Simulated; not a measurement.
## Simulated STM of Fe monolayer on V(110), started ferromagnetic

Wanted: filled- and empty-state images of Fe monolayer on V(110), started ferromagnetic.

Calculated with an electronic-structure code; plane-wave DFT, PBE, built-in PAW, in the first sound run; inputs show where later runs differ.

## Step 1: The structure

The cell holds 10 atoms: 8 V and 2 Fe. Its edges and angles: a = 4.271 Å, b = 3.020 Å, c = 25.366 Å, α = 90.0°, β = 90.0°, γ = 90.0°. Vacuum lies along c.

## Step 2: Relaxing the slab

The structure is relaxed first, because levels and dipoles at a surface follow the positions of the outer atoms.

The input, input.yaml:

```yaml
crystal:
  lattice:
    - [4.2709249584, 0.0, 0.0]
    - [0.0, 3.02, 0.0]
    - [0.0, 0.0, 25.3659883008]
  atoms:
    - { symbol: V, position: [0.0, 0.0, 0.3350943752] }
    - { symbol: V, position: [0.5, 0.5, 0.3350943752] }
    - { symbol: V, position: [0.0, 0.5, 0.4192804299] }
    - { symbol: V, position: [0.5, 0.0, 0.4192804299] }
    - { symbol: V, position: [0.0, 0.0, 0.5034664846] }
    - { symbol: V, position: [0.5, 0.5, 0.5034664846] }
    - { symbol: V, position: [0.0, 0.5, 0.5876525393] }
    - { symbol: V, position: [0.5, 0.0, 0.5876525393] }
    - { symbol: Fe, position: [0.0, 0.0, 0.6649056248], spin: 3.0 }
    - { symbol: Fe, position: [0.5, 0.5, 0.6649056248], spin: 3.0 }
magnetization:
  spin_polarized: true
kpoints:
  mp_grid: { grid: [7, 9, 1] }
hamiltonian:
  xc: pbe
scf:
  occupations: { method: fermi_dirac, width: 0.1 }
  convergence: { dr2_threshold: 1.0e-08 }
efield:
  axis: 3
  dipole_correction: true
  ramp_position: 0.97
  ramp_width: 0.06
relax:
  f_tol: 0.015
  max_steps: 90
  constraints: [{ sites: [0, 1, 2, 3] }]
output:
  write_potential: true
  write_density: true
  volumetric_format: npy
```

Launch:

```bash
$ dft run input.yaml --threads 4 --pin off --max-ram 6144MiB --backend cpu --events-out ev --progress --plain --runs-dir out
```

Numbers of over 12 decimals in the logs are rounded to 6 here.

The log of the run:

```text
Engine: dft, aarch64-unknown-linux-gnu
Pseudopotentials: kind: paw
Pseudopotential: V, paw, valence charge 13, recommended cutoff 420 eV (normal), V.paw
Pseudopotential: Fe, paw, valence charge 16, recommended cutoff 420 eV (normal), Fe.paw
Functional definition: PBE
  parameter kappa = 0.804
  parameter beta = 0.066725
  exchange = pbe_x(kappa = kappa, mu = beta*pi^2/3)
  correlation = pbe_c(beta = beta)
Crystal: 10 atoms, lattice volume = 327.175 Å³
Basis set: ecut = 420 eV, 6325 PW (Γ), exchange–correlation on 60×48×360 points (8 copies of the dense FFT grid, shifted against one another)
Bands: 86, of which v1, the nominal top of the filled ones, is band 68 counted from 1 (67 counted from 0)
Symmetry: 8 space group operations
k-points: 20 of 63
Non-local potential: V, projectors of the file, l = 0: 3, l = 1: 2, l = 2: 3, l = 3: 1
Non-local potential: Fe, projectors of the file, l = 0: 3, l = 1: 2, l = 2: 3, l = 3: 1
PAW form: soft (Blöchl's): semilocal exchange-correlation on the pseudo side does not see the compensation charge
PAW one-centre angular grid: V, 590 points (default); XC on 64 Gauss nodes
PAW one-centre angular grid: Fe, 590 points (default); XC on 64 Gauss nodes
Initial density: superposition of atomic densities (neutral atoms: chi_scale 0, normalization atom)
Starting moments: Σ|m| = 6 μB on 2 of 10 sites
Initial wavefunctions: pseudopotential atomic-orbital guess
Functional: x = pbe(κ = 0.804, μ = 0.219515), c = pbe(β = 0.066725)
SCF iter   1: F=—  HF=-32266.634643 eV  |F-HF|=—  |Δ(HF+E_count)|=         —  Δρ=4.35e-2 (↑3.67e-2 ↓4.35e-2)  dr2=2.10e2  dr2_m=2.08e-1  M=5.628 μB ∫|m|=6.619 μB  β_m=1.00  ethr=3.10e-3  p=-0.000 e·Å  D=-3.13e-8 V/Å  ΔV_dip=0.00 eV  dr2_dipole=3.73e-1  V_vac-E_F(+/−)=9.00/9.00 eV  ⟨swp⟩=9.0  Hψ=15759  notcnv=0
Mixer restart at iter 1: flushing history
efield: sawtooth ramp at fractional position 0.9700 (set: `efield.ramp_position`, or a place that a band, a saddle search or an elastic batch's reference lends), width 0.0600; the density the first Hamiltonian is built on has a dipole p = -0.000 e·Å; the dipole correction subtracts the counter field D = -3.13e-8 V/Å, which shifts the + side's vacuum level by +0.00 eV against the − side's; the planar-averaged density in the ramp window peaks in size at 1.4e-5 e/Å³
preconditioner: auto → LDOS  [metal: Δε(μ)=0.003 eV  Ē_g=3.667 eV  σ=0.100 eV  W_gap=0.01  n_scr=66 (ndim 8)  ℏωp=15.4 eV  f_vac=0.517  D(μ)=8.58/eV (n_scr^D=52)]
spin=Collinear: LDOS preconditioning applied to the charge; magnetization (m = ρ↑ − ρ↓) channel mixes plain (no charge-response kernel on spin).
SCF iter   2: F=—  HF=-32258.062382 eV  |F-HF|=—  |Δ(HF+E_count)|=    8.57e0  Δρ=2.22e-2 (↑2.22e-2 ↓2.14e-2)  dr2=5.32e1  dr2_m=2.18e-2  M=5.256 μB ∫|m|=6.741 μB  β_m=0.38  ethr=3.10e-3  p=-0.000 e·Å  D=-2.45e-5 V/Å  ΔV_dip=0.00 eV  dr2_dipole=1.76e0  V_vac-E_F(+/−)=6.47/6.46 eV  ⟨swp⟩=4.3  Hψ=8667  notcnv=0
density mixer auto → msr1: a metal under ldos (density of states about μ 2.99 of a free-electron gas's, 66 screened modes)
SCF iter   3: F=—  HF=-32256.602268 eV  |F-HF|=—  |Δ(HF+E_count)|=    1.46e0  Δρ=1.49e-2 (↑1.49e-2 ↓7.78e-3)  dr2=9.77e0  dr2_m=1.54e-1  M=4.594 μB ∫|m|=6.524 μB  β_m=0.47  ethr=3.10e-3  p=0.015 e·Å  D=8.29e-3 V/Å  ΔV_dip=-0.21 eV  dr2_dipole=4.83e0  V_vac-E_F(+/−)=4.39/4.60 eV  ⟨swp⟩=4.0  Hψ=7755  notcnv=1
SCF iter   4: F=—  HF=-32256.615205 eV  |F-HF|=—  |Δ(HF+E_count)|=   1.29e-2  Δρ=7.63e-3 (↑7.63e-3 ↓5.55e-3)  dr2=2.66e0  dr2_m=5.52e-2  M=4.468 μB ∫|m|=6.428 μB  β_m=0.50  ethr=3.10e-3  p=0.029 e·Å  D=1.58e-2 V/Å  ΔV_dip=-0.40 eV  dr2_dipole=8.03e-1  V_vac-E_F(+/−)=4.81/5.21 eV  ⟨swp⟩=2.4  Hψ=4031  notcnv=0
SCF iter   5: F=—  HF=-32256.681832 eV  |F-HF|=—  |Δ(HF+E_count)|=   6.66e-2  Δρ=5.02e-3 (↑5.02e-3 ↓4.15e-3)  dr2=1.14e0  dr2_m=4.04e-2  M=4.042 μB ∫|m|=6.217 μB  β_m=0.66  ethr=1.96e-3  p=0.044 e·Å  D=2.45e-2 V/Å  ΔV_dip=-0.62 eV  dr2_dipole=1.26e-1  V_vac-E_F(+/−)=4.58/5.20 eV  ⟨swp⟩=2.8  Hψ=4572  notcnv=0
SCF iter   6: F=—  HF=-32256.702865 eV  |F-HF|=—  |Δ(HF+E_count)|=   2.10e-2  Δρ=4.17e-3 (↑1.17e-3 ↓4.17e-3)  dr2=9.05e-2  dr2_m=1.40e-2  M=3.742 μB ∫|m|=6.100 μB  β_m=0.74  ethr=8.40e-4  p=0.037 e·Å  D=2.06e-2 V/Å  ΔV_dip=-0.52 eV  dr2_dipole=8.96e-3  V_vac-E_F(+/−)=4.31/4.83 eV  ⟨swp⟩=2.2  Hψ=4519  notcnv=0
SCF iter   7: F=—  HF=-32256.732690 eV  |F-HF|=—  |Δ(HF+E_count)|=         —  Δρ=3.92e-3 (↑3.92e-3 ↓1.77e-3)  dr2=2.21e-1  dr2_m=1.81e-2  M=3.393 μB ∫|m|=5.950 μB  β_m=0.74  ethr=6.66e-5  p=0.032 e·Å  D=1.78e-2 V/Å  ΔV_dip=-0.45 eV  dr2_dipole=3.34e-3  V_vac-E_F(+/−)=4.16/4.61 eV  ⟨swp⟩=2.8  Hψ=6483  notcnv=0
SCF iter   8: F=—  HF=-32256.719767 eV  |F-HF|=—  |Δ(HF+E_count)|=   1.29e-2  Δρ=1.32e-3 (↑9.03e-4 ↓1.32e-3)  dr2=1.67e-1  dr2_m=5.70e-4  M=3.364 μB ∫|m|=5.944 μB  β_m=0.62  ethr=6.66e-5  p=0.027 e·Å  D=1.51e-2 V/Å  ΔV_dip=-0.38 eV  dr2_dipole=2.10e-2  V_vac-E_F(+/−)=4.23/4.62 eV  ⟨swp⟩=2.0  Hψ=4668  notcnv=0
SCF iter   9: F=—  HF=-32256.714895 eV  |F-HF|=—  |Δ(HF+E_count)|=   4.87e-3  Δρ=7.09e-4 (↑7.09e-4 ↓6.12e-4)  dr2=2.57e-2  dr2_m=2.46e-4  M=3.421 μB ∫|m|=5.957 μB  β_m=0.54  ethr=6.66e-5  p=0.029 e·Å  D=1.58e-2 V/Å  ΔV_dip=-0.40 eV  dr2_dipole=6.73e-3  V_vac-E_F(+/−)=4.34/4.74 eV  ⟨swp⟩=2.0  Hψ=3981  notcnv=0
SCF iter  10: F=—  HF=-32256.715399 eV  |F-HF|=—  |Δ(HF+E_count)|=   5.04e-4  Δρ=4.42e-4 (↑3.21e-4 ↓4.42e-4)  dr2=2.06e-2  dr2_m=5.98e-5  M=3.412 μB ∫|m|=5.956 μB  β_m=0.77  ethr=1.89e-5  p=0.029 e·Å  D=1.61e-2 V/Å  ΔV_dip=-0.41 eV  dr2_dipole=5.03e-3  V_vac-E_F(+/−)=4.33/4.74 eV  ⟨swp⟩=1.7  Hψ=3814  notcnv=0
SCF iter  11: F=—  HF=-32256.715595 eV  |F-HF|=—  |Δ(HF+E_count)|=   1.96e-4  Δρ=1.86e-4 (↑1.12e-4 ↓1.86e-4)  dr2=1.14e-3  dr2_m=1.17e-5  M=3.415 μB ∫|m|=5.959 μB  β_m=0.83  ethr=1.51e-5  p=0.030 e·Å  D=1.69e-2 V/Å  ΔV_dip=-0.43 eV  dr2_dipole=3.24e-4  V_vac-E_F(+/−)=4.35/4.77 eV  ⟨swp⟩=1.6  Hψ=3645  notcnv=0
SCF iter  12: F=—  HF=-32256.715705 eV  |F-HF|=—  |Δ(HF+E_count)|=   1.10e-4  Δρ=1.14e-4 (↑1.14e-4 ↓8.44e-5)  dr2=2.12e-4  dr2_m=2.13e-5  M=3.411 μB ∫|m|=5.963 μB  β_m=0.77  ethr=8.36e-7  p=0.031 e·Å  D=1.70e-2 V/Å  ΔV_dip=-0.43 eV  dr2_dipole=3.36e-5  V_vac-E_F(+/−)=4.34/4.77 eV  ⟨swp⟩=3.0  Hψ=5063  notcnv=0
SCF iter  13: F=—  HF=-32256.715703 eV  |F-HF|=—  |Δ(HF+E_count)|=   2.49e-6  Δρ=4.61e-5 (↑2.81e-5 ↓4.61e-5)  dr2=4.32e-6  dr2_m=3.61e-6  M=3.409 μB ∫|m|=5.964 μB  β_m=0.79  ethr=1.56e-7  p=0.031 e·Å  D=1.71e-2 V/Å  ΔV_dip=-0.43 eV  dr2_dipole=1.06e-7  V_vac-E_F(+/−)=4.34/4.77 eV  ⟨swp⟩=2.0  Hψ=4616  notcnv=0
[...]
density mixer auto → msr1: a metal under ldos (density of states about μ 3.38 of a free-electron gas's, 66 screened modes)
SCF iter   3: F=—  HF=-32256.790832 eV  |F-HF|=—  |Δ(HF+E_count)|=   7.65e-5  Δρ=1.68e-4 (↑1.68e-4 ↓1.59e-4)  dr2=4.26e-4  dr2_m=6.19e-5  M=3.262 μB ∫|m|=5.504 μB  β_m=0.63  ethr=1.85e-6  p=0.034 e·Å  D=1.90e-2 V/Å  ΔV_dip=-0.48 eV  dr2_dipole=2.52e-5  V_vac-E_F(+/−)=4.31/4.79 eV  ⟨swp⟩=1.7  Hψ=3785  notcnv=0
SCF iter   4: F=—  HF=-32256.790879 eV  |F-HF|=—  |Δ(HF+E_count)|=   4.62e-5  Δρ=4.61e-5 (↑4.61e-5 ↓2.41e-5)  dr2=6.82e-5  dr2_m=1.49e-6  M=3.260 μB ∫|m|=5.502 μB  β_m=0.50  ethr=3.13e-7  p=0.034 e·Å  D=1.90e-2 V/Å  ΔV_dip=-0.48 eV  dr2_dipole=3.48e-5  V_vac-E_F(+/−)=4.31/4.79 eV  ⟨swp⟩=2.0  Hψ=4513  notcnv=0
SCF iter   5: F=—  HF=-32256.790876 eV  |F-HF|=—  |Δ(HF+E_count)|=   2.74e-6  Δρ=1.62e-5 (↑1.24e-5 ↓1.62e-5)  dr2=1.65e-5  dr2_m=1.21e-7  M=3.261 μB ∫|m|=5.503 μB  β_m=0.65  ethr=5.02e-8  p=0.034 e·Å  D=1.90e-2 V/Å  ΔV_dip=-0.48 eV  dr2_dipole=8.60e-6  V_vac-E_F(+/−)=4.31/4.79 eV  ⟨swp⟩=2.0  Hψ=4527  notcnv=0
SCF iter   6: F=—  HF=-32256.790877 eV  |F-HF|=—  |Δ(HF+E_count)|=   1.37e-6  Δρ=2.11e-5 (↑2.11e-5 ↓9.25e-6)  dr2=3.81e-6  dr2_m=1.79e-7  M=3.261 μB ∫|m|=5.503 μB  β_m=0.52  ethr=1.21e-8  p=0.034 e·Å  D=1.90e-2 V/Å  ΔV_dip=-0.48 eV  dr2_dipole=1.43e-6  V_vac-E_F(+/−)=4.31/4.79 eV  ⟨swp⟩=2.2  Hψ=4723  notcnv=0
SCF iter   7: F=—  HF=-32256.790877 eV  |F-HF|=—  |Δ(HF+E_count)|=   3.18e-8  Δρ=4.58e-6 (↑1.77e-6 ↓4.58e-6)  dr2=7.20e-7  dr2_m=1.57e-8  M=3.261 μB ∫|m|=5.503 μB  β_m=0.46  ethr=2.80e-9  p=0.034 e·Å  D=1.89e-2 V/Å  ΔV_dip=-0.48 eV  dr2_dipole=3.07e-7  V_vac-E_F(+/−)=4.31/4.79 eV  ⟨swp⟩=3.0  Hψ=4927  notcnv=0
SCF iter   8: F=—  HF=-32256.790877 eV  |F-HF|=—  |Δ(HF+E_count)|=   5.94e-8  Δρ=2.53e-6 (↑1.18e-6 ↓2.53e-6)  dr2=3.46e-8  dr2_m=7.73e-9  M=3.261 μB ∫|m|=5.503 μB  β_m=0.73  ethr=5.29e-10  p=0.034 e·Å  D=1.89e-2 V/Å  ΔV_dip=-0.48 eV  dr2_dipole=7.87e-9  V_vac-E_F(+/−)=4.31/4.79 eV  ⟨swp⟩=2.0  Hψ=4508  notcnv=0
SCF iter   9: F=—  HF=-32256.790877 eV  |F-HF|=—  |Δ(HF+E_count)|=   1.07e-7  Δρ=3.31e-6 (↑3.31e-6 ↓9.71e-7)  dr2=4.53e-8  dr2_m=4.88e-9  M=3.261 μB ∫|m|=5.503 μB  β_m=0.73  ethr=2.54e-11  p=0.034 e·Å  D=1.89e-2 V/Å  ΔV_dip=-0.48 eV  dr2_dipole=8.44e-10  V_vac-E_F(+/−)=4.31/4.79 eV  ⟨swp⟩=3.0  Hψ=7621  notcnv=0
SCF iter  10: F=—  HF=-32256.790877 eV  |F-HF|=—  |Δ(HF+E_count)|=   3.00e-9  Δρ=6.59e-7 (↑6.59e-7 ↓4.21e-7)  dr2=3.17e-9  dr2_m=3.28e-10  M=3.261 μB ∫|m|=5.503 μB  β_m=0.75  ethr=2.54e-11  p=0.034 e·Å  D=1.89e-2 V/Å  ΔV_dip=-0.48 eV  dr2_dipole=4.03e-11  V_vac-E_F(+/−)=4.31/4.79 eV  ⟨swp⟩=2.1  Hψ=6277  notcnv=0
SCF iter  11: F=-32256.790877 eV  HF=-32256.790877 eV  |F-HF|=1.16e-8  |Δ(HF+E_count)|=   2.56e-9  Δρ=4.93e-7 (↑2.93e-7 ↓4.93e-7)  dr2=9.29e-9  dr2_m=1.47e-10  M=3.261 μB ∫|m|=5.503 μB  ethr=2.33e-12  p=0.034 e·Å  D=1.89e-2 V/Å  ΔV_dip=-0.48 eV  dr2_dipole=3.54e-9  V_vac-E_F(+/−)=4.31/4.79 eV  ⟨swp⟩=6.2  Hψ=20763  notcnv=0
SCF 5 converged in 11 iterations: F = -32256.790877 eV  dr2 = 9.29e-9
relax step   5: F+E_penalty+E_count = -32256.79087746 eV  Δ(F+E_penalty+E_count) = -1.021e-4 eV  max|allowed force component| = 4.606e-4 eV/Å  Δτ_max = 0.0051 Å  (11 SCF iters, accepted)
NSCF: frozen V_eff on 20 k-points
the band table was solved once a step of the walk had ended and its energy, with any forces and stress, was formed, with the checks that follow a solve (15652 applications of the Hamiltonian). They found nothing against the state; the energy, forces and stress were not computed again (output.eigenvalues in the input reference)
WARN: The output density's exchange-correlation potential varies sharply where the density is thin. Do not read a vacuum level from v_tot or v_xc, or from such a field of the output density. On a cell that repeats whose density bears no net charge and no dipole along the vacuum's axis use v_es (v_loc + v_h of the components); under efield.dipole_correction with no amplitude use v_es + v_field, which holds any externa [...]
SCF converged after 11 iterations
Magnetization: 3.2613 μB (69.6307 up, 66.3693 down)
Absolute magnetization: 5.5062 μB (∫|ρ↑−ρ↓|, with the PAW one-centre terms)
Spin contamination: 1.2411 ħ² per cell (⟨S²⟩ above its minimum at these occupations)
Per-site moments (μB) at R_I (Å): [(-0.022769, 1.078851), (-0.022769, 1.078851), (-0.016676, 1.056212), (-0.016676, 1.056212), (0.00530492, 1.056212), (0.00530492, 1.056212), (-0.342111, 0.985068), (-0.342111, 0.985068), (2.107947, 0.985068), (2.107947, 0.985068)]
Free energy (F): -32256.790877 eV
Harris-Foulkes:  -32256.790877 eV  (|F-HF|=1.16e-8)
Internal energy: -32256.289516 eV  (E = F + TS)
E sigma→0 (E₀):  -32256.540197 eV
Entropy (-TS):   -0.501362 eV (-50.136 meV/atom)
Fermi energy:    4.169491 eV
Dipole field:    D = 0.018868 V/Å  (p = 0.034115 e·Å, saw-weighted, corrected)
Work function:   Φ+ = 4.3123 eV   Φ− = 4.7909 eV
Levels:          The Fermi level and band energies are counted from a zero that moves with the ramp; work functions are not
--- Per-component energies (eV) ---
  E_band       = -3332.434029
  E_kinetic    = 3383.450656
  E_local      = -205943.274024  (includes V_loc(G=0)·N_el)
  E_nonlocal   = 79.713699
  E_hartree    = 101476.739191
  E_xc         = -1272.573219
  E_vxc        = -1617.277587  (∫ρ·V_xc dr)
  E_paw        = -11638.941655  (= ΣΔE_a)
  E_vpaw       = -2188.135007  (= ΣTr[D̂ρ^β])
  E_aug_tail   = 0.003833  (compensation charges beyond the density's cutoff)
  E_efield     = 0.000322  (sawtooth field / dipole correction)
  E_vefield    = -0.401472  (∫n·V_field dr)
  E_ewald      = 81658.591681
  E_smearing   = -0.501362  (= −TS)
  E_closure    = -0.000000  (closes the sum)
  Σ components = -32256.790877   (vs F -32256.790877, Δ=0.00e0)
--- Forces (eV/Å), atoms counted from 1 ---
  atom   1  V      0.00000000     0.00000000     0.49847569
  atom   2  V      0.00000000     0.00000000     0.49847569
  atom   3  V     -0.00000000     0.00000000    -0.49789576
  atom   4  V     -0.00000000     0.00000000    -0.49789576
  atom   5  V     -0.00000000     0.00000000    -0.00004990
  atom   6  V     -0.00000000     0.00000000    -0.00004990
  atom   7  V     -0.00000000     0.00000000    -0.00003545
  atom   8  V     -0.00000000     0.00000000    -0.00003545
  atom   9  Fe    -0.00000000     0.00000000    -0.00046062
  atom  10  Fe    -0.00000000     0.00000000    -0.00046062
  max |Σ_I F_I| component: 6.79e-5 eV/Å
--- Band table (eV; the first three rows and the last of 40) ---
  k-point 0 ↑: bands = [... 64 lower, 3.8826, 3.9542, 4.0485, 4.4185, 4.4396, 4.5166, 4.5754, 4.7713, ... 14 higher]
  k-point 1 ↑: bands = [... 64 lower, 3.8282, 3.8580, 3.9235, 4.1533, 4.2611, 4.4130, 4.4877, 4.6403, ... 14 higher]
  k-point 2 ↑: bands = [... 64 lower, 3.6108, 3.6228, 3.7941, 3.8422, 3.8977, 4.2156, 4.3751, 4.4777, ... 14 higher]
  k-point 19 ↓: bands = [... 64 lower, 4.2583, 4.3430, 4.5792, 4.6025, 5.1897, 5.2731, 5.2894, 5.3529, ... 14 higher]
--- Relaxed structure (5 steps of the walk, 5 accepted, 0 SCFs on fresh bases) ---
  F+E_penalty+E_count = -32256.79087746 eV   max|allowed force component| = 4.606e-4 eV/Å
  atoms:
    - { symbol: V, position: [0.0, 0.0, 0.3350943752] }
    - { symbol: V, position: [0.5, 0.5, 0.3350943752] }
    - { symbol: V, position: [0.0, 0.5, 0.419280] }
    - { symbol: V, position: [0.5, 0.0, 0.419280] }
    - { symbol: V, position: [-2.6351332497751715e-18, 0.0, 0.500802] }
    - { symbol: V, position: [0.5, 0.5, 0.500802] }
    - { symbol: V, position: [-3.618080210809857e-18, 0.5, 0.583995] }
    - { symbol: V, position: [0.5, 0, 0.583995] }
    - { symbol: Fe, position: [-7.890056658653097e-18, 0, 0.656928] }
    - { symbol: Fe, position: [0.5, 0.5, 0.656928] }
```

Run time: 3.9 min. Hardware: 4 threads of Arm Neoverse V2, shared host; peak memory 1.4 GiB.

Step by step:

| step | energy less that of the first step (eV) | largest force component (eV/Å) |
| --- | --- | --- |
| 1 | 0.0000 | 0.4474 |
| 2 | -0.0554 | 0.2702 |
| 3 | -0.0749 | 0.0278 |
| 4 | -0.0751 | 0.0175 |
| 5 | -0.0752 | 0.0005 |

The run keeps the 8 symmetry operations that it works with, so distortions that break them were not tested.

The atoms that moved most (Å):

| atom | dx | dy | dz | length |
| --- | --- | --- | --- | --- |
| Fe10 | 0.000 | 0.000 | -0.202 | 0.202 |
| Fe9 | 0.000 | 0.000 | -0.202 | 0.202 |
| V7 | 0.000 | 0.000 | -0.093 | 0.093 |
| V8 | 0.000 | 0.000 | -0.093 | 0.093 |
| V5 | 0.000 | 0.000 | -0.068 | 0.068 |
| V6 | 0.000 | 0.000 | -0.068 | 0.068 |

This step gave:

```
energy at zero smearing        : -32256.5402 eV
total moment                   : 3.261 μB
work function, upper face      : 4.312 eV
work function, lower face      : 4.791 eV
dipole along the normal        : 0.03412 e·Å
step between the vacuum levels : -0.4786 eV
```

Site moment by atom:

| atom | site moment (μB) |
| --- | --- |
| V1 | -0.02 |
| V2 | -0.02 |
| V3 | -0.02 |
| V4 | -0.02 |
| V5 | 0.01 |
| V6 | 0.01 |
| V7 | -0.34 |
| V8 | -0.34 |
| Fe9 | 2.11 |
| Fe10 | 2.11 |

The relaxation took 5 steps and lowered the energy by 0.075 eV; the largest force on the free atoms ends at 4.6e-4 eV/Å.

The work function of the upper face is 4.31 eV.

(Continued in part 2 of 3.)

[Logs are printed without paths, hosts, clocks, repeated set-up lines and the standing remarks that a program may print on its own settings, such as how far it seeks lower states.]

[Hosts, paths, dates, database ids (printed as entryN), source tags and the programs' standing remarks are cut or masked in the printed files.]
